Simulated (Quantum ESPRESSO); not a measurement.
# HfPbO3 (Pm-3m): modes at Γ and the response to a field

Which modes does HfPbO3 (Pm-3m) have at the zone centre?

Calculated with Quantum ESPRESSO 7.5; DFT LDA, scalar-relativistic, plane waves, JTH PAW pseudopotentials.

### Step 1. Set-up

It takes space group Pm-3m (No. 221, cubic). The conventional cell has a = 4.155 Å, b = 4.155 Å, c = 4.155 Å, α = 90.00°, β = 90.00°, γ = 90.00°. Hf has 6 O at 2.08 Å nearest. Nearest to Pb lie 12 O at 2.94 Å. Nearest to O lie 2 Hf at 2.08 Å. Farther neighbours and most contacts between anions are not listed.

### Step 2. A first look

Before anything dear is run, a loose run with smearing shows whether this is a metal and how far the cell is from rest.

Input file probe.in:

```
&control
   calculation = 'scf'
   prefix = 'x'
   outdir = './tmp'
   pseudo_dir = './pseudo'
   tprnfor = .true.
   tstress = .true.
   verbosity = 'high'
/
&system
   ibrav = 0
   nat = 5
   ntyp = 3
   ecutwfc = 50.0
   ecutrho = 250.0
   occupations = 'smearing'
   smearing = 'gaussian'
   degauss = 0.01
/
&electrons
   conv_thr = 1.0d-07
   mixing_beta = 0.7
   electron_maxstep = 100
/
ATOMIC_SPECIES
 Hf    178.4900  Hf.upf
 Pb    207.2000  Pb.upf
 O      15.9990  O.upf
CELL_PARAMETERS angstrom
     4.155481000    0.000000000    0.000000000
     0.000000000    4.155481000    0.000000000
     0.000000000    0.000000000    4.155481000
ATOMIC_POSITIONS crystal
 Hf     0.500000000   0.500000000   0.500000000
 Pb     0.000000000   0.000000000   0.000000000
 O      0.000000000   0.500000000   0.500000000
 O      0.500000000   0.000000000   0.500000000
 O      0.500000000   0.500000000   0.000000000
K_POINTS automatic
 4 4 4 0 0 0
```

Run with:

```bash
$ OMP_NUM_THREADS=1 mpirun -n 4 pw.x -nk 4 -in probe.in > probe.out
```

What it wrote:

```text
[banners, grids, parts of the stress and lines that vanish by symmetry left out]
Program PWSCF v.7.5
     file Hf.upf: wavefunction(s)  5S 5P 6P 5D 0D renormalized
     file Pb.upf: wavefunction(s)  0S 6P 0P 5D 0D renormalized
[...]
kinetic-energy cutoff     =      50.0000  Ry
     charge density cutoff     =     250.0000  Ry
     scf convergence threshold =      1.0E-07
[...]
Exchange-correlation= SLA PW NOGX NOGC
                           (   1   4   0   0   0   0   0)
[...]
48 Sym. Ops., with inversion, found
[...]
(     0          1          0      )
                  (     0          0          1      )
[...]
(  0.0000000  1.0000000  0.0000000 )
                  (  0.0000000  0.0000000  1.0000000 )
[...]
(     0         -1          0      )
[...]
( -1.0000000  0.0000000  0.0000000 )
                  (  0.0000000  1.0000000  0.0000000 )
[...]
number of k points=    10  Gaussian smearing, width (Ry)=  0.0100
[...]
End of self-consistent calculation
[...]
the Fermi energy is    10.5954 ev
!    total energy              =   -1649.16824057 Ry
[...]
convergence has been achieved in  10 iterations
[...]
atom    1 type  1   force =     0.00000000    0.00000000    0.00000000
     atom    2 type  2   force =     0.00000000    0.00000000    0.00000000
     atom    3 type  3   force =     0.00000000    0.00000000    0.00000000
     atom    4 type  3   force =     0.00000000    0.00000000    0.00000000
     atom    5 type  3   force =     0.00000000    0.00000000    0.00000000
[...]
Total force =     0.000000     Total SCF correction =     0.000000
[...]
total   stress  (Ry/bohr**3)                   (kbar)     P=     -104.77
[...]
XML data file, charge density, pseudopotentials, collected wavefunctions

   JOB DONE.
```

The job ended after 7.3 s (4 MPI ranks of Arm Neoverse V1, shared host).

Numbers from this step:

- volume per atom: 14.35 Å³
- pressure: -10.48 GPa
- gap on the k-mesh: 2.279 eV

A gap of 2.3 eV opens on this mesh, so the crystal is taken as an insulator; the start stands at -10 GPa.

### Step 3. Relaxing the cell and atoms

The relaxation runs at a cutoff a fifth above that of the response, since stress converges more slowly with the basis than frequencies do. Forces and stress are brought to rest with tight thresholds.

Input file relax.in:

```
&control
   calculation = 'vc-relax'
   prefix = 'x'
   outdir = './tmp'
   pseudo_dir = './pseudo'
   tprnfor = .true.
   tstress = .true.
   forc_conv_thr = 2.0d-05
   etot_conv_thr = 1.0d-07
   nstep = 40
/
&system
   ibrav = 0
   nat = 5
   ntyp = 3
   ecutwfc = 60
   ecutrho = 300.0
   occupations = 'fixed'
   nbnd = 24
/
&electrons
   conv_thr = 1.0d-11
   mixing_beta = 0.7
   electron_maxstep = 100
/
&ions
/
&cell
   press_conv_thr = 0.2
/
ATOMIC_SPECIES
 Hf    178.4900  Hf.upf
 Pb    207.2000  Pb.upf
 O      15.9990  O.upf
CELL_PARAMETERS angstrom
     4.155481000    0.000000000    0.000000000
     0.000000000    4.155481000    0.000000000
     0.000000000    0.000000000    4.155481000
ATOMIC_POSITIONS crystal
 Hf     0.500000000   0.500000000   0.500000000
 Pb     0.000000000   0.000000000   0.000000000
 O      0.000000000   0.500000000   0.500000000
 O      0.500000000   0.000000000   0.500000000
 O      0.500000000   0.500000000   0.000000000
K_POINTS automatic
 6 6 6 0 0 0
```

Run with:

```bash
$ OMP_NUM_THREADS=1 mpirun -n 4 pw.x -nk 4 -in relax.in > relax.out
```

What it wrote:

```text
[banners, grids, parts of the stress and lines that vanish by symmetry left out]
[banner, memory and clock lines left out]
Program PWSCF v.7.5

[...]
kinetic-energy cutoff     =      60.0000  Ry
     charge density cutoff     =     300.0000  Ry
     scf convergence threshold =      1.0E-11
[...]
energy convergence thresh.=      1.0E-07
     force convergence thresh. =      2.0E-05
     press convergence thresh. =      2.0E-01
     Exchange-correlation= SLA PW NOGX NOGC
                           (   1   4   0   0   0   0   0)
[...]
48 Sym. Ops., with inversion, found
[...]
number of k points=    20
[...]
End of self-consistent calculation
[...]
highest occupied, lowest unoccupied level (ev):     9.1129   11.3988
!    total energy              =   -1649.17448070 Ry
[...]
convergence has been achieved in  16 iterations
[...]
atom    1 type  1   force =     0.00000000    0.00000000    0.00000000
     atom    2 type  2   force =     0.00000000    0.00000000    0.00000000
     atom    3 type  3   force =     0.00000000    0.00000000    0.00000000
     atom    4 type  3   force =     0.00000000    0.00000000    0.00000000
     atom    5 type  3   force =     0.00000000    0.00000000    0.00000000
     Total force =     0.000000     Total SCF correction =     0.000000
[...]
total   stress  (Ry/bohr**3)                   (kbar)     P=     -104.24
[...]
number of bfgs steps    =   0
[...]
CELL_PARAMETERS (angstrom)
[...]
ATOMIC_POSITIONS (crystal)
Hf               0.5000000000        0.5000000000        0.5000000000
Pb               0.0000000000        0.0000000000        0.0000000000
O                0.0000000000        0.5000000000        0.5000000000
O                0.5000000000        0.0000000000        0.5000000000
[...]
New effective cutoffs (rho, wfc):  310.52   62.17
[...]
End of self-consistent calculation
[...]
highest occupied, lowest unoccupied level (ev):     9.9239   12.3173
!    total energy              =   -1649.18501002 Ry
[...]
convergence has been achieved in  14 iterations
[...]
atom    1 type  1   force =     0.00000000    0.00000000    0.00000000
     atom    2 type  2   force =     0.00000000    0.00000000    0.00000000
     atom    3 type  3   force =     0.00000000    0.00000000    0.00000000
     atom    4 type  3   force =     0.00000000    0.00000000    0.00000000
     atom    5 type  3   force =     0.00000000    0.00000000    0.00000000
     Total force =     0.000000     Total SCF correction =     0.000000
[...]
total   stress  (Ry/bohr**3)                   (kbar)     P=      -13.80
[...]
number of bfgs steps    =   1
[...]
CELL_PARAMETERS (angstrom)
[...]
ATOMIC_POSITIONS (crystal)
[...]
New effective cutoffs (rho, wfc):  312.17   62.50
[...]
End of self-consistent calculation
[...]
highest occupied, lowest unoccupied level (ev):    10.0618   12.4572
!    total energy              =   -1649.18516233 Ry
[...]
convergence has been achieved in  15 iterations
[...]
atom    1 type  1   force =     0.00000000    0.00000000    0.00000000
     atom    2 type  2   force =     0.00000000    0.00000000    0.00000000
     atom    3 type  3   force =     0.00000000    0.00000000    0.00000000
     atom    4 type  3   force =     0.00000000    0.00000000    0.00000000
[...]
Total force =     0.000000     Total SCF correction =     0.000000
[...]
total   stress  (Ry/bohr**3)                   (kbar)     P=        1.54
[...]
number of bfgs steps    =   2
[...]
CELL_PARAMETERS (angstrom)
[...]
ATOMIC_POSITIONS (crystal)
[...]
New effective cutoffs (rho, wfc):  312.00   62.46
[...]
End of self-consistent calculation
[...]
highest occupied, lowest unoccupied level (ev):    10.0480   12.4432
!    total energy              =   -1649.18516419 Ry
[...]
convergence has been achieved in  16 iterations
[...]
Total force =     0.000000     Total SCF correction =     0.000000
[...]
total   stress  (Ry/bohr**3)                   (kbar)     P=       -0.02
[...]
number of bfgs steps    =   3
[...]
small trust_radius: resetting bfgs history
[...]
CELL_PARAMETERS (angstrom)
[...]
ATOMIC_POSITIONS (crystal)
[...]
New effective cutoffs (rho, wfc):  312.00   62.46
[...]
End of self-consistent calculation
[...]
highest occupied, lowest unoccupied level (ev):    10.0481   12.4433
!    total energy              =   -1649.18516419 Ry
[...]
convergence has been achieved in   7 iterations
[...]
atom    3 type  3   force =     0.00000000    0.00000000    0.00000000
     atom    4 type  3   force =     0.00000000    0.00000000    0.00000000
     atom    5 type  3   force =     0.00000000    0.00000000    0.00000000
     Total force =     0.000000     Total SCF correction =     0.000000
[...]
total   stress  (Ry/bohr**3)                   (kbar)     P=        0.00
[...]
bfgs converged in   5 scf cycles and   4 bfgs steps
[...]
End of BFGS Geometry Optimization
     Final enthalpy           =   -1649.1851641928 Ry
     File ./tmp/x.bfgs deleted, as requested
[...]
CELL_PARAMETERS (angstrom)
[...]
ATOMIC_POSITIONS (crystal)
[...]
O                0.5000000000        0.0000000000        0.5000000000
O                0.5000000000        0.5000000000        0.0000000000
[...]
Final scf calculation at the relaxed structure.
[...]
kinetic-energy cutoff     =      60.0000  Ry
     charge density cutoff     =     300.0000  Ry
     scf convergence threshold =      1.0E-13
[...]
press convergence thresh. =      2.0E-01
     Exchange-correlation= SLA PW NOGX NOGC
                           (   1   4   0   0   0   0   0)
[...]
48 Sym. Ops., with inversion, found
[...]
number of k points=    20
[...]
End of self-consistent calculation
[...]
highest occupied, lowest unoccupied level (ev):    10.0486   12.4433
!    total energy              =   -1649.18438194 Ry
[...]
convergence has been achieved in  21 iterations
[...]
atom    1 type  1   force =     0.00000000    0.00000000    0.00000000
     atom    2 type  2   force =     0.00000000    0.00000000    0.00000000
     atom    3 type  3   force =     0.00000000    0.00000000    0.00000000
     atom    4 type  3   force =     0.00000000    0.00000000    0.00000000
     atom    5 type  3   force =     0.00000000    0.00000000    0.00000000
     Total force =     0.000000     Total SCF correction =     0.000000
[...]
total   stress  (Ry/bohr**3)                   (kbar)     P=       -1.03
[...]
XML data file, charge density, pseudopotentials, collected wavefunctions
```

Run time: 92 s. Hardware: 4 MPI ranks; 6.1 min of CPU time.

Relaxation path:

```csv
step,energy less that of the first step (eV),largest force (eV/Å),pressure (GPa),volume (Å³)
1,0.0000,0.0000,-10.42,71.76
2,-0.1433,0.0000,-1.38,68.01
3,-0.1453,0.0000,0.15,67.47
4,-0.1454,0.0000,0.00,67.53
5,-0.1454,0.0000,0.00,67.53
6,-0.1347,0.0000,-0.10,67.53
```

| conventional cell, symmetrised | before | after | change |
| --- | --- | --- | --- |
| a (Å) | 4.155 | 4.072 | -2.0 % |
| b (Å) | 4.155 | 4.072 | -2.0 % |
| c (Å) | 4.155 | 4.072 | -2.0 % |
| volume (Å³/atom) | 14.35 | 13.51 | -5.9 % |

The relaxed structure:

```
Hf Pb O
1.0
     4.07215    0.00000    0.00000
     0.00000    4.07215    0.00000
     0.00000    0.00000    4.07215
Hf Pb O
1 1 3
Direct
  0.50000 0.50000 0.50000
  0.00000 0.00000 0.00000
  0.00000 0.50000 0.50000
  0.50000 0.00000 0.50000
  0.50000 0.50000 0.00000
```

The last row of the table of steps is pw.x's closing run on a basis chosen anew for the final cell, so its energy can jump.

Numbers from this step:

- volume per atom: 13.51 Å³
- pressure: -0.1030 GPa
- gap on the k-mesh: 2.395 eV

The volume changes by -5.9 % from the cell with which this run began.

### Step 4. Relaxing the cell and atoms

A variable-cell run keeps the plane waves of its start, so its end shows a stress on a fresh basis; a second run from that cell removes it.

Changes to relax.in since step 3:

```diff
@@ -35,5 +35,5 @@
 CELL_PARAMETERS angstrom
-     4.155481000    0.000000000    0.000000000
-     0.000000000    4.155481000    0.000000000
-     0.000000000    0.000000000    4.155481000
+     4.072149673    0.000000000    0.000000000
+     0.000000000    4.072149673    0.000000000
+     0.000000000    0.000000000    4.072149673
 ATOMIC_POSITIONS crystal
```

What it wrote:

```text
[banners, grids, parts of the stress and lines that vanish by symmetry left out]
[banner, memory and clock lines left out]
Program PWSCF v.7.5

[...]
kinetic-energy cutoff     =      60.0000  Ry
     charge density cutoff     =     300.0000  Ry
     scf convergence threshold =      1.0E-11
[...]
energy convergence thresh.=      1.0E-07
     force convergence thresh. =      2.0E-05
     press convergence thresh. =      2.0E-01
     Exchange-correlation= SLA PW NOGX NOGC
                           (   1   4   0   0   0   0   0)
[...]
48 Sym. Ops., with inversion, found
[...]
number of k points=    20
[...]
End of self-consistent calculation
[...]
highest occupied, lowest unoccupied level (ev):    10.0486   12.4433
!    total energy              =   -1649.18438194 Ry
[...]
convergence has been achieved in  16 iterations
[...]
atom    1 type  1   force =     0.00000000    0.00000000    0.00000000
     atom    2 type  2   force =     0.00000000    0.00000000    0.00000000
     atom    3 type  3   force =     0.00000000    0.00000000    0.00000000
     atom    4 type  3   force =     0.00000000    0.00000000    0.00000000
     atom    5 type  3   force =     0.00000000    0.00000000    0.00000000
     Total force =     0.000000     Total SCF correction =     0.000000
[...]
total   stress  (Ry/bohr**3)                   (kbar)     P=       -1.03
[...]
number of bfgs steps    =   0
[...]
CELL_PARAMETERS (angstrom)
[...]
ATOMIC_POSITIONS (crystal)
Hf               0.5000000000        0.5000000000        0.5000000000
Pb               0.0000000000        0.0000000000        0.0000000000
O                0.0000000000        0.5000000000        0.5000000000
O                0.5000000000        0.0000000000        0.5000000000
[...]
New effective cutoffs (rho, wfc):  299.44   59.98
[...]
End of self-consistent calculation
[...]
highest occupied, lowest unoccupied level (ev):    10.0577   12.4526
!    total energy              =   -1649.18438277 Ry
[...]
convergence has been achieved in  11 iterations
[...]
atom    1 type  1   force =     0.00000000    0.00000000    0.00000000
     atom    2 type  2   force =     0.00000000    0.00000000    0.00000000
     atom    3 type  3   force =     0.00000000    0.00000000    0.00000000
     atom    4 type  3   force =     0.00000000    0.00000000    0.00000000
     atom    5 type  3   force =     0.00000000    0.00000000    0.00000000
     Total force =     0.000000     Total SCF correction =     0.000000
[...]
total   stress  (Ry/bohr**3)                   (kbar)     P=        0.00
[...]
number of bfgs steps    =   1
[...]
small trust_radius: resetting bfgs history
[...]
CELL_PARAMETERS (angstrom)
[...]
ATOMIC_POSITIONS (crystal)
[...]
New effective cutoffs (rho, wfc):  299.44   59.98
[...]
End of self-consistent calculation
[...]
highest occupied, lowest unoccupied level (ev):    10.0577   12.4526
!    total energy              =   -1649.18438277 Ry
[...]
convergence has been achieved in   5 iterations
[...]
atom    1 type  1   force =     0.00000000    0.00000000    0.00000000
     atom    2 type  2   force =     0.00000000    0.00000000    0.00000000
     atom    3 type  3   force =     0.00000000    0.00000000    0.00000000
     atom    4 type  3   force =     0.00000000    0.00000000    0.00000000
     atom    5 type  3   force =     0.00000000    0.00000000    0.00000000
     Total force =     0.000000     Total SCF correction =     0.000000
[...]
total   stress  (Ry/bohr**3)                   (kbar)     P=       -0.00
[...]
bfgs converged in   3 scf cycles and   2 bfgs steps
[...]
End of BFGS Geometry Optimization
     Final enthalpy           =   -1649.1843827748 Ry
     File ./tmp/x.bfgs deleted, as requested
[...]
CELL_PARAMETERS (angstrom)
[...]
ATOMIC_POSITIONS (crystal)
[...]
O                0.5000000000        0.0000000000        0.5000000000
O                0.5000000000        0.5000000000        0.0000000000
[...]
Final scf calculation at the relaxed structure.
[...]
kinetic-energy cutoff     =      60.0000  Ry
     charge density cutoff     =     300.0000  Ry
     scf convergence threshold =      1.0E-13
[...]
press convergence thresh. =      2.0E-01
     Exchange-correlation= SLA PW NOGX NOGC
                           (   1   4   0   0   0   0   0)
[...]
48 Sym. Ops., with inversion, found
[...]
number of k points=    20
[...]
End of self-consistent calculation
[...]
highest occupied, lowest unoccupied level (ev):    10.0577   12.4526
!    total energy              =   -1649.18438277 Ry
[...]
convergence has been achieved in  17 iterations
[...]
atom    1 type  1   force =     0.00000000    0.00000000    0.00000000
     atom    2 type  2   force =     0.00000000    0.00000000    0.00000000
     atom    3 type  3   force =     0.00000000    0.00000000    0.00000000
     atom    4 type  3   force =     0.00000000    0.00000000    0.00000000
     atom    5 type  3   force =     0.00000000    0.00000000    0.00000000
     Total force =     0.000000     Total SCF correction =     0.000000
[...]
total   stress  (Ry/bohr**3)                   (kbar)     P=        0.00
[...]
XML data file, charge density, pseudopotentials, collected wavefunctions
```

The job ended after 53 s (4 MPI ranks; 3.5 min of CPU time).

Little changed from the start: no atom moved by 0.005 Å and no cell edge by 0.1 %.

The last row of the table of steps is pw.x's closing run on a basis chosen anew for the final cell, so its energy can jump.

Numbers from this step:

```
volume per atom : 13.50 Å³
pressure        : 0 GPa
```

### Step 5. Self-consistent run for the response

The response is built on this ground state, so it is converged far tighter than an energy would need. With a gap, occupations are fixed, which also allows the response to an electric field.

Input file scf.in:

```
&control
   calculation = 'scf'
   prefix = 'x'
   outdir = './tmp'
   pseudo_dir = './pseudo'
   tprnfor = .true.
   tstress = .true.
/
&system
   ibrav = 0
   nat = 5
   ntyp = 3
   ecutwfc = 50.0
   ecutrho = 250.0
   occupations = 'fixed'
   nbnd = 24
/
&electrons
   conv_thr = 1.0d-12
   mixing_beta = 0.7
   electron_maxstep = 100
/
ATOMIC_SPECIES
 Hf    178.4900  Hf.upf
 Pb    207.2000  Pb.upf
 O      15.9990  O.upf
CELL_PARAMETERS angstrom
     4.071438623    0.000000000    0.000000000
     0.000000000    4.071438623    0.000000000
     0.000000000    0.000000000    4.071438623
ATOMIC_POSITIONS crystal
 Hf     0.500000000   0.500000000   0.500000000
 Pb     0.000000000   0.000000000   0.000000000
 O      0.000000000   0.500000000   0.500000000
 O      0.500000000   0.000000000   0.500000000
 O      0.500000000   0.500000000   0.000000000
K_POINTS automatic
 6 6 6 0 0 0
```

Run with:

```bash
$ OMP_NUM_THREADS=1 mpirun -n 4 pw.x -nk 4 -in scf.in > scf.out
```

What it wrote:

```text
[banners, grids, parts of the stress and lines that vanish by symmetry left out]
[banner, memory and clock lines left out]
Program PWSCF v.7.5

[...]
kinetic-energy cutoff     =      50.0000  Ry
     charge density cutoff     =     250.0000  Ry
     scf convergence threshold =      1.0E-12
[...]
Exchange-correlation= SLA PW NOGX NOGC
                           (   1   4   0   0   0   0   0)
[...]
48 Sym. Ops., with inversion, found
[...]
number of k points=    20
[...]
End of self-consistent calculation
[...]
highest occupied, lowest unoccupied level (ev):    10.0583   12.4527
!    total energy              =   -1649.17915985 Ry
[...]
convergence has been achieved in  17 iterations
[...]
atom    1 type  1   force =     0.00000000    0.00000000    0.00000000
     atom    2 type  2   force =     0.00000000    0.00000000    0.00000000
     atom    3 type  3   force =     0.00000000    0.00000000    0.00000000
     atom    4 type  3   force =     0.00000000    0.00000000    0.00000000
     atom    5 type  3   force =     0.00000000    0.00000000    0.00000000
     Total force =     0.000000     Total SCF correction =     0.000000
[...]
total   stress  (Ry/bohr**3)                   (kbar)     P=       -1.10
[...]
XML data file, charge density, pseudopotentials, collected wavefunctions
```

The job ended after 15 s (4 MPI ranks).

This step gave:

```yaml
pressure: -0.1100 GPa
gap_on_the_k_mesh: 2.394 eV
```

The cell stands at -0.11 GPa, close enough for phonons.

[end of part 1 of 3]

[Host names and launcher messages were left out of these logs when they were recorded.]

[Logs are printed without paths, hosts, clocks, repeated set-up lines and the standing remarks that a program may print on its own settings, such as how far it seeks lower states.]

[Hosts, paths, dates, database ids (printed as entryN), source tags and the programs' standing remarks are cut or masked in the printed files.]
